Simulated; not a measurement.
# Simulated STM of 1T-FeClI, 2 layers, AB

Wanted: filled- and empty-state images of 1T-FeClI, 2 layers, AB.

Method: plane-wave DFT, PBE-D3(BJ), built-in PAW, in the first sound run; inputs show where later runs differ.

### Step 1. Set-up

The cell holds 6 atoms: 2 I, 2 Fe and 2 Cl. Its edges and angles: a = 3.604 Å, b = 3.604 Å, c = 47.959 Å, α = 90.0°, β = 90.0°, γ = 120.0°. Vacuum lies along c.

### Step 2. Relaxing the slab

The starting cell is a guess, so the in-plane lattice and the atoms are relaxed first, with the slab cut off from its images along the normal.

The input, input.yaml:

```yaml
crystal:
  lattice:
    - [3.603982, 0.0, 0.0]
    - [-1.801991, 3.1211399668, 0.0]
    - [0.0, 0.0, 47.9587690793]
  atoms:
    - { symbol: I, position: [0.6666666667, 0.3333333333, 0.4118120706] }
    - { symbol: Fe, position: [0.0, 0.0, 0.4464987523], spin: 4.0 }
    - { symbol: Cl, position: [0.3333333333, 0.6666666667, 0.4666380095] }
    - { symbol: I, position: [0.0, 0.0, 0.5333619905] }
    - { symbol: Fe, position: [0.3333333333, 0.6666666667, 0.5680486722], spin: -4.0 }
    - { symbol: Cl, position: [0.6666666667, 0.3333333333, 0.5881879294] }
  periodic: [true, true, false]
magnetization:
  spin_polarized: true
kpoints:
  mp_grid: { grid: [9, 9, 1] }
hamiltonian:
  xc: pbe
  dispersion: d3bj
scf:
  occupations: { method: fermi_dirac, width: 0.05 }
  convergence: { dr2_threshold: 1.0e-09 }
relax:
  f_tol: 0.015
  max_steps: 90
  cell: {}
output:
  write_potential: true
  write_density: true
  volumetric_format: npy
```

Started as:

```bash
> dft run input.yaml --threads 4 --pin off --max-ram 6144MiB --backend cpu --events-out ev --progress --plain --runs-dir out
```

Numbers of over 12 decimals in the logs are rounded to 6 here.

The program printed:

```text
Warning: relax.cell: scf.convergence.dr2_threshold = 1e-9 eV is looser than the 1.76094493864e-10 eV advised for a relaxation that steers and ends on the stress (1e-10 eV for each atom of the cell: 6, times the square of relax.cell.stress_2d_tol = 0.05 N/m over 18.5 Å (the atoms' height at the walk's start and 5 Å past either face), 2.709e-2 GPa, over a crystal's default 0.05). What an SCF threshold leaves in a stress goes as its square root, and in the free energy as the threshold itself, and one threshold admits the most on a small cell: [figures from the program's tests cut] Set scf.convergence.dr2_threshold to 1.76094493864e-10 eV or tighter. [rest of the remark cut]
Engine: dft, aarch64-unknown-linux-gnu
Pseudopotentials: kind: paw
Pseudopotential: I, paw, valence charge 17, recommended cutoff 420 eV (normal), I.paw
Pseudopotential: Fe, paw, valence charge 16, recommended cutoff 420 eV (normal), Fe.paw
Pseudopotential: Cl, paw, valence charge 7, recommended cutoff 420 eV (normal), Cl.paw
Functional definition: PBE
  parameter kappa = 0.804
  parameter beta = 0.066725
  exchange = pbe_x(kappa = kappa, mu = beta*pi^2/3)
  correlation = pbe_c(beta = beta)
Crystal: 6 atoms, lattice volume = 539.466 Å³
Basis set: ecut = 420 eV, 10409 PW (Γ), exchange–correlation on 50×50×648 points (8 copies of the dense FFT grid, shifted against one another)
Bands: 53, of which v1, the nominal top of the filled ones, is band 40 counted from 1 (39 counted from 0)
Symmetry: 6 space group operations
Space group: P3m1 (ITA 156), of the structure as read, at distance tolerance 8.1e-5 Å
Magnetic group: BNS 156.49 (UNI 1279), of the structure as read, at distance tolerance 8.1e-5 Å
k-points: 12 of 81 (time reversal used)
Non-local potential: I, projectors of the file, l = 0: 2, l = 1: 2, l = 2: 2, l = 3: 2
Non-local potential: Fe, projectors of the file, l = 0: 3, l = 1: 2, l = 2: 3, l = 3: 1
Non-local potential: Cl, projectors of the file, l = 0: 2, l = 1: 2, l = 2: 2
PAW form: soft (Blöchl's): semilocal exchange-correlation on the pseudo side does not see the compensation charge
PAW one-centre angular grid: I, 590 points (default); XC on 64 Gauss nodes
PAW one-centre angular grid: Fe, 590 points (default); XC on 64 Gauss nodes
PAW one-centre angular grid: Cl, 110 points (default); XC on 64 Gauss nodes
Initial density: superposition of atomic densities (neutral atoms: chi_scale 0, normalization atom)
Starting moments: Σ|m| = 8 μB on 2 of 6 sites
Starting magnetic order: compensated ferrimagnet; no operation exchanges its spin sublattices
Initial wavefunctions: pseudopotential atomic-orbital guess
Functional: x = pbe(κ = 0.804, μ = 0.219515), c = pbe(β = 0.066725)
iter 1 solved again at ethr=1.02e-3 eV; its pass at ethr=3.10e-3 eV (dr2=8.19e-1 eV) is discarded
SCF iter   1: F=—  HF=-26146.572773 eV  |F-HF|=—  |Δ(HF+E_count)|=         —  Δρ=7.70e-3 (↑7.70e-3 ↓7.68e-3)  dr2=8.28e-1  dr2_m=1.13e-1  M=0.007 μB ∫|m|=7.986 μB  β_m=0.30  ethr=1.02e-3  ⟨swp⟩=4.3  Hψ=10734  notcnv=0  defer=6
Mixer restart at iter 1: flushing history
preconditioner: auto → LDOS  [metal: Δε(μ)=0.045 eV  Ē_g=10.448 eV  σ=0.050 eV  W_gap=0.22  n_scr=30 (ndim 8)  ℏωp=10.6 eV  f_vac=0.745  D(μ)=3.69/eV (n_scr^D=16)]
spin=Collinear: LDOS preconditioning applied to the charge; magnetization (m = ρ↑ − ρ↓) channel mixes plain (no charge-response kernel on spin).
SCF iter   2: F=—  HF=-26147.215526 eV  |F-HF|=—  |Δ(HF+E_count)|=   6.43e-1  Δρ=5.62e-3 (↑5.62e-3 ↓5.62e-3)  dr2=2.67e-1  dr2_m=7.68e-2  M=0.007 μB ∫|m|=7.975 μB  β_m=0.43  ethr=1.02e-3  ⟨swp⟩=5.1  Hψ=3381  notcnv=0  defer=50
SCF iter   3: F=—  HF=-26147.941729 eV  |F-HF|=—  |Δ(HF+E_count)|=         —  Δρ=6.53e-3 (↑6.48e-3 ↓6.53e-3)  dr2=7.40e-2  dr2_m=1.77e-1  M=0.008 μB ∫|m|=7.625 μB  β_m=0.43  ethr=3.34e-4  ⟨swp⟩=4.6  Hψ=3061  notcnv=0  defer=118
SCF iter   4: F=—  HF=-26148.040311 eV  |F-HF|=—  |Δ(HF+E_count)|=         —  Δρ=4.71e-3 (↑4.71e-3 ↓4.68e-3)  dr2=1.78e-2  dr2_m=9.68e-2  M=0.007 μB ∫|m|=7.594 μB  β_m=0.43  ethr=9.25e-5  ⟨swp⟩=3.2  Hψ=2159  notcnv=0  defer=124
SCF iter   5: F=—  HF=-26148.105948 eV  |F-HF|=—  |Δ(HF+E_count)|=   6.56e-2  Δρ=3.23e-3 (↑3.23e-3 ↓3.19e-3)  dr2=7.64e-3  dr2_m=4.54e-2  M=0.005 μB ∫|m|=7.579 μB  β_m=0.71  ethr=2.23e-5  ⟨swp⟩=3.0  Hψ=2267  notcnv=0  defer=128
SCF iter   6: F=—  HF=-26148.150481 eV  |F-HF|=—  |Δ(HF+E_count)|=   4.45e-2  Δρ=3.30e-4 (↑3.22e-4 ↓3.30e-4)  dr2=6.63e-4  dr2_m=3.60e-4  M=0.004 μB ∫|m|=7.533 μB  β_m=0.72  ethr=9.54e-6  ⟨swp⟩=3.1  Hψ=2874  notcnv=0  defer=135
SCF iter   7: F=—  HF=-26148.151144 eV  |F-HF|=—  |Δ(HF+E_count)|=   6.63e-4  Δρ=1.22e-4 (↑1.04e-4 ↓1.22e-4)  dr2=1.71e-4  dr2_m=2.46e-5  M=0.003 μB ∫|m|=7.532 μB  β_m=0.78  ethr=8.29e-7  ⟨swp⟩=3.4  Hψ=2860  notcnv=0  defer=130
SCF iter   8: F=—  HF=-26148.151301 eV  |F-HF|=—  |Δ(HF+E_count)|=   1.57e-4  Δρ=6.51e-5 (↑6.51e-5 ↓4.76e-5)  dr2=5.45e-5  dr2_m=5.03e-6  M=0.003 μB ∫|m|=7.533 μB  β_m=0.68  ethr=2.14e-7  ⟨swp⟩=3.3  Hψ=2578  notcnv=0  defer=129
SCF iter   9: F=—  HF=-26148.151306 eV  |F-HF|=—  |Δ(HF+E_count)|=   4.51e-6  Δρ=2.58e-5 (↑1.81e-5 ↓2.58e-5)  dr2=5.80e-6  dr2_m=1.23e-6  M=0.003 μB ∫|m|=7.533 μB  β_m=0.70  ethr=6.81e-8  ⟨swp⟩=3.3  Hψ=2708  notcnv=0  defer=130
SCF iter  10: F=—  HF=-26148.151312 eV  |F-HF|=—  |Δ(HF+E_count)|=   6.63e-6  Δρ=7.01e-6 (↑5.64e-6 ↓7.01e-6)  dr2=3.56e-7  dr2_m=1.24e-7  M=0.002 μB ∫|m|=7.533 μB  β_m=0.79  ethr=7.25e-9  ⟨swp⟩=2.8  Hψ=2409  notcnv=0  defer=129
SCF iter  11: F=—  HF=-26148.151313 eV  |F-HF|=—  |Δ(HF+E_count)|=   6.85e-7  Δρ=2.60e-6 (↑2.01e-6 ↓2.60e-6)  dr2=6.77e-8  dr2_m=1.20e-8  M=0.002 μB ∫|m|=7.533 μB  β_m=0.79  ethr=4.45e-10  ⟨swp⟩=3.0  Hψ=2612  notcnv=0  defer=129
SCF iter  12: F=—  HF=-26148.151313 eV  |F-HF|=—  |Δ(HF+E_count)|=   8.31e-8  Δρ=1.19e-6 (↑1.19e-6 ↓9.26e-7)  dr2=2.21e-8  dr2_m=1.17e-9  M=0.002 μB ∫|m|=7.533 μB  β_m=0.65  ethr=8.46e-11  ⟨swp⟩=3.0  Hψ=2691  notcnv=0  defer=129
SCF iter  13: F=—  HF=-26148.151313 eV  |F-HF|=—  |Δ(HF+E_count)|=   5.72e-9  Δρ=2.82e-7 (↑2.82e-7 ↓2.48e-7)  dr2=5.69e-10  dr2_m=2.56e-10  M=0.002 μB ∫|m|=7.533 μB  β_m=0.74  ethr=2.76e-11  ⟨swp⟩=3.3  Hψ=2567  notcnv=0  defer=129
SCF iter  14: F=-26148.151313 eV  HF=-26148.151313 eV  |F-HF|=7.75e-10  |Δ(HF+E_count)|=   8.37e-9  Δρ=1.54e-7 (↑1.54e-7 ↓1.15e-7)  dr2=7.79e-10  dr2_m=6.20e-11  M=0.002 μB ∫|m|=7.533 μB  ethr=1.00e-12  ⟨swp⟩=7.6  Hψ=8665  notcnv=0
SCF 1 converged in 14 iterations: F = -26148.151313 eV  dr2 = 7.79e-10
[...]
iter 9 met the thresholds in force, and the SCF goes on: an eigenvalue changes by 2.61 meV, over its tolerance of 0.06 meV (output.eigenvalues, Limitations)
SCF iter   9: F=-26149.490143 eV  HF=-26149.490143 eV  |F-HF|=4.37e-10  |Δ(HF+E_count)|=   4.47e-9  Δρ=1.10e-7 (↑1.10e-7 ↓1.06e-7)  dr2=6.72e-10  dr2_m=1.70e-11  M=-0.053 μB ∫|m|=8.019 μB  β_m=0.73  ethr=1.00e-12  ⟨swp⟩=30.0  Hψ=11332  notcnv=0
iter 10 met the thresholds in force, and the SCF goes on: an eigenvalue changes by 0.22 meV, over its tolerance of 0.05 meV (output.eigenvalues, Limitations)
SCF iter  10: F=-26149.490143 eV  HF=-26149.490143 eV  |F-HF|=1.16e-10  |Δ(HF+E_count)|=   1.42e-9  Δρ=1.83e-8 (↑1.83e-8 ↓1.82e-8)  dr2=1.09e-11  dr2_m=8.94e-13  M=-0.053 μB ∫|m|=8.019 μB  β_m=1.00  ethr=1.00e-12  ⟨swp⟩=10.0  Hψ=6589  notcnv=0
Mixer restart at iter 10: flushing history
SCF iter  11: F=-26149.490143 eV  HF=-26149.490143 eV  |F-HF|=1.44e-9  |Δ(HF+E_count)|=  3.64e-11  Δρ=1.50e-7 (↑1.50e-7 ↓1.02e-7)  dr2=1.24e-9  dr2_m=4.55e-11  M=-0.053 μB ∫|m|=8.019 μB  β_m=1.00  ethr=1.00e-12  ⟨swp⟩=1.0  Hψ=1273  notcnv=0  κ⁻¹=1.0e0(r=1)
SCF iter  12: F=-26149.490143 eV  HF=-26149.490143 eV  |F-HF|=9.82e-11  |Δ(HF+E_count)|=  7.28e-11  Δρ=2.70e-8 (↑2.44e-8 ↓2.70e-8)  dr2=1.30e-10  dr2_m=1.07e-12  M=-0.053 μB ∫|m|=8.019 μB  β_m=1.00  ethr=1.00e-12  ⟨swp⟩=1.0  Hψ=1272  notcnv=0  κ⁻¹=5.6e-2(r=2)
SCF iter  13: F=-26149.490143 eV  HF=-26149.490143 eV  |F-HF|=6.44e-10  |Δ(HF+E_count)|=  4.11e-10  Δρ=5.69e-8 (↑4.88e-8 ↓5.69e-8)  dr2=1.66e-10  dr2_m=7.26e-12  M=-0.053 μB ∫|m|=8.019 μB  ethr=1.00e-12  ⟨swp⟩=7.3  Hψ=6272  notcnv=0
WARN: dispersion: an atom stands within reach of a switch of its C6 between two reference coordination numbers of its element: through that C6 alone, e_disp changes by 0.025 eV or more while the distances to its neighbours run over a stretch of 0.05 Å that contains this geometry (sites counted from 0 in the run's list of atoms or, in a supercell that it derives, in that cell's: here a list of 6) — site 1 (Fe): coordination number 5.178 (about 4.89 to 5.46 with every neighbour 0.05 Å farther or nearer), switch near 5.393 between the references 1.648 (weight 1.00) and 9.138 (weight 0.00), e_disp changing by some 0.14 eV; [rest of the remark cut]
SCF 10 converged in 13 iterations: F = -26149.490143 eV  dr2 = 1.66e-10
relax step  10: F+E_penalty+E_count = -26149.49014349 eV  Δ(F+E_penalty+E_count) = -2.211e-3 eV  max|allowed force component| = 1.238e-2 eV/Å  Δτ_max = 0.0000 Å  P = -0.018 N/m  Ω = 583.553 Å³  fix = [c, alpha, beta]  reactions: c -0.000 N/m  stress off target by 1.76e-2 N/m on what of the cell is left free  SCF on the basis re-selected at this cell (its energy is not comparable with the rows above)  (13 SCF iters)
basis re-selected at this cell: Δ(F+E_penalty+E_count) = -2.211e-3 eV, ΔP = +0.018 N/m vs the last step (what re-selecting the basis moved, of the pressure what is left beyond the Pulay correction that the steps carried, after the strain that the cell walked since its last selection, with what the two solves' SCF thresholds leave and, on support functions, any second-order correction that the steps lacked; it is no measure of the basis error at this ecutwfc). The dense FFT grid was sized anew with the basis: this SCF ran on 27×27×324 points, the steps before it on 25×25×324, so part of this shift can come from that change (see relax.cell in the input reference). [rest of the remark cut]
WARN: The output density's exchange-correlation potential varies sharply where the density is thin. Do not read a vacuum level from v_tot or v_xc, or from such a field of the output density. On a cell that repeats whose density bears no net charge and no dipole along the vacuum's axis use v_es (v_loc + v_h of the components); under efield.dipole_correction with no amplitude use v_es + v_field, which holds any externa [...]
dispersion: the relaxed geometry stands within reach of a switch of an atom's C6, across which e_disp changes (each atom's share, over what another start of this relaxation can change, by strains that relax.cell.fix and crystal.periodic leave, which move a neighbour at the mean distance by 0.05 Å at the most, and each atom moved with its periodic images by 0.025 Å at the most, and none along a coordinate that relax.c [...]
SCF converged after 13 iterations
an eigenvalue changed by more than its tolerance at an iteration that met the thresholds in force, so the SCF went on 2 times, its first undamped step at iteration 10: the last check found none over its tolerance
Magnetization: -0.0530 μB (39.9735 up, 40.0265 down)
Absolute magnetization: 8.0197 μB (∫|ρ↑−ρ↓|, with the PAW one-centre terms)
Spin contamination: 3.9023 ħ² per cell (⟨S²⟩ above its minimum at these occupations)
Per-site moments (μB) at R_I (Å): [(0.189699, 1.140602), (3.382464, 1.034541), (0.124251, 1.034541), (-0.197936, 1.141095), (-3.412546, 1.035021), (-0.134727, 1.035021)]
Free energy (F): -26149.490143 eV
Harris-Foulkes:  -26149.490143 eV  (|F-HF|=6.44e-10)
Internal energy: -26149.449232 eV  (E = F + TS)
E sigma→0 (E₀):  -26149.469688 eV
Entropy (-TS):   -0.040911 eV (-6.819 meV/atom)
Fermi energy:    -5.063437 eV
--- Per-component energies (eV) ---
  E_band       = -2535.436105
  E_kinetic    = 1382.816290
  E_local      = -398703.578174  (includes V_loc(G=0)·N_el)
  E_nonlocal   = 336.913371
  E_hartree    = 198341.608645
  E_xc         = -698.176193
  E_vxc        = -794.137771  (∫ρ·V_xc dr)
  E_paw        = -13694.661770  (= ΣΔE_a)
  E_vpaw       = -1440.668307  (= ΣTr[D̂ρ^β])
  E_aug_tail   = 0.001790  (compensation charges beyond the density's cutoff)
  E_ewald      = 186887.268995
  E_disp       = -1.642186  (pairwise vdW)
  E_smearing   = -0.040911  (= −TS)
  E_closure    = 0.000000  (closes the sum)
  Σ components = -26149.490143   (vs F -26149.490143, Δ=0.00e0)
--- Forces (eV/Å), atoms counted from 1 ---
  atom   1  I      0.00000000    -0.00000000    -0.00610313
  atom   2  Fe    -0.00000000     0.00000000     0.01237687
  atom   3  Cl     0.00000000     0.00000000    -0.00691914
  atom   4  I     -0.00000000    -0.00000000     0.00521840
  atom   5  Fe     0.00000000     0.00000000     0.00038117
  atom   6  Cl    -0.00000000     0.00000000    -0.00495435
  max |Σ_I F_I| component: 1.68e-7 eV/Å
--- 2D stress c σ (N/m, compression-positive) ---
       -0.017588       0.000000       0.000000
        0.000000      -0.017588       0.000000
        0.000000       0.000000      -0.000000
  P = ½ c Tr σ = -0.0176 N/m
--- Band table (eV; the first three rows and the last of 24) ---
  k-point 0 ↑: bands = [... 36 lower, -6.1018, -5.3496, -5.3496, -5.2574, -5.2574, -4.6877, -3.4102, -3.4102, ... 9 higher]
  k-point 1 ↑: bands = [... 36 lower, -6.3390, -5.8518, -5.3760, -5.2904, -5.1725, -4.5790, -3.6925, -3.4854, ... 9 higher]
  k-point 2 ↑: bands = [... 36 lower, -6.7304, -6.5608, -5.5960, -5.3121, -4.9517, -4.4926, -3.9008, -3.6036, ... 9 higher]
  k-point 11 ↓: bands = [... 36 lower, -7.5590, -6.8068, -6.0167, -4.9752, -4.8246, -4.6677, -4.0255, -3.5556, ... 9 higher]
  the weakly bound empty levels are not read free of the cell's end (no_gap_told)
--- Relaxed structure (9 steps of the walk, 8 accepted, 1 SCFs on fresh bases) ---
  F+E_penalty+E_count = -26149.49014349 eV   max|allowed force component| = 1.238e-2 eV/Å   (the final SCF, on the basis selected at the relaxed cell)
  cell:  # Å, volume = 583.5529 Å³
    - [3.748356, 0, 0]
    - [-1.874178, 3.246171, 0]
    - [0, 0, 47.9587690793]
  atoms:
    - { symbol: I, position: [0.666667, 0.333333, 0.404832] }
    - { symbol: Fe, position: [-1.6429546593816835e-18, -3.285909318763367e-18, 0.440720] }
    - { symbol: Cl, position: [0.333333, 0.666667, 0.467149] }
    - { symbol: I, position: [3.2472633999614316e-19, 6.494526799922873e-19, 0.534504] }
    - { symbol: Fe, position: [0.333333, 0.666667, 0.570432] }
    - { symbol: Cl, position: [0.666667, 0.333333, 0.596909] }
```

Elapsed: 4.1 min, on 4 threads of Arm Neoverse V2, shared host; peak memory 1.5 GiB; 16 min of CPU time.

Step by step:

| step | energy less that of the first step (eV) | largest force component (eV/Å) | volume (Å³) |
| --- | --- | --- | --- |
| 1 | 0.0000 | 2.1155 | 539.47 |
| 2 | -0.6958 | 1.0793 | 550.27 |
| 3 | -1.2678 | 1.1679 | 558.83 |
| 4 | -1.0749 | 1.2547 | 580.42 |
| 5 | -1.2901 | 0.5948 | 577.43 |
| 6 | -1.3230 | 0.2967 | 581.78 |
| 7 | -1.3351 | 0.0650 | 586.02 |
| 8 | -1.3361 | 0.0291 | 585.26 |
| 9 | -1.3366 | 0.0123 | 583.55 |
| 10* | -1.3388 | 0.0124 | 583.55 |

Relaxation steps marked * repeat the geometry before them on a plane-wave basis chosen anew for their cell, so energy and pressure can jump there. Relaxation step 4 was tried and not accepted.

Forces are held to the 6 operations that the run works with; a distortion that breaks them can't arise in this run.

| cell as run | before | after | change |
| --- | --- | --- | --- |
| a (Å) | 3.604 | 3.748 | +4.0 % |
| b (Å) | 3.604 | 3.748 | +4.0 % |

The atoms that moved most (Å, along periodic axes as changes of fractional coordinates times the final cell, across vacuum about the mean position):

| atom | dx | dy | dz | length |
| --- | --- | --- | --- | --- |
| Cl6 | 0.000 | 0.000 | 0.418 | 0.418 |
| I1 | 0.000 | 0.000 | -0.335 | 0.335 |
| Fe2 | 0.000 | 0.000 | -0.277 | 0.277 |
| Fe5 | 0.000 | 0.000 | 0.114 | 0.114 |
| I4 | 0.000 | 0.000 | 0.055 | 0.055 |
| Cl3 | 0.000 | 0.000 | 0.025 | 0.025 |

The relaxed structure:

```cif
data_structure
_symmetry_space_group_name_H-M 'P 1'
_symmetry_Int_Tables_number 1
_cell_length_a 3.7484
_cell_length_b 3.7484
_cell_length_c 47.9588
_cell_angle_alpha 90.000
_cell_angle_beta 90.000
_cell_angle_gamma 120.000
_cell_volume 583.55
loop_
_atom_site_label
_atom_site_type_symbol
_atom_site_fract_x
_atom_site_fract_y
_atom_site_fract_z
_atom_site_occupancy
I1 I 0.66667 0.33333 0.40483 1
Fe2 Fe 0.00000 0.00000 0.44072 1
Cl3 Cl 0.33333 0.66667 0.46715 1
I4 I 0.00000 0.00000 0.53450 1
Fe5 Fe 0.33333 0.66667 0.57043 1
Cl6 Cl 0.66667 0.33333 0.59691 1
```

Numbers from this step:

- energy at zero smearing: -26149.4697 eV
- total moment: -0.05303 μB
- site moments: 0.1897, 3.382, 0.1243, -0.1979, -3.413, -0.1347 μB

Site moment by atom:

| atom | site moment (μB) |
| --- | --- |
| I1 | 0.19 |
| Fe2 | 3.38 |
| Cl3 | 0.12 |
| I4 | -0.20 |
| Fe5 | -3.41 |
| Cl6 | -0.13 |

The lattice constant a goes from 3.604 to 3.748 Å.

[end of part 1 of 3]

[Logs are printed without paths, hosts, clocks, repeated set-up lines and the standing remarks that a program may print on its own settings, such as how far it seeks lower states.]

[Hosts, paths, dates, database ids (printed as entryN), source tags and the programs' standing remarks are cut or masked in the printed files.]
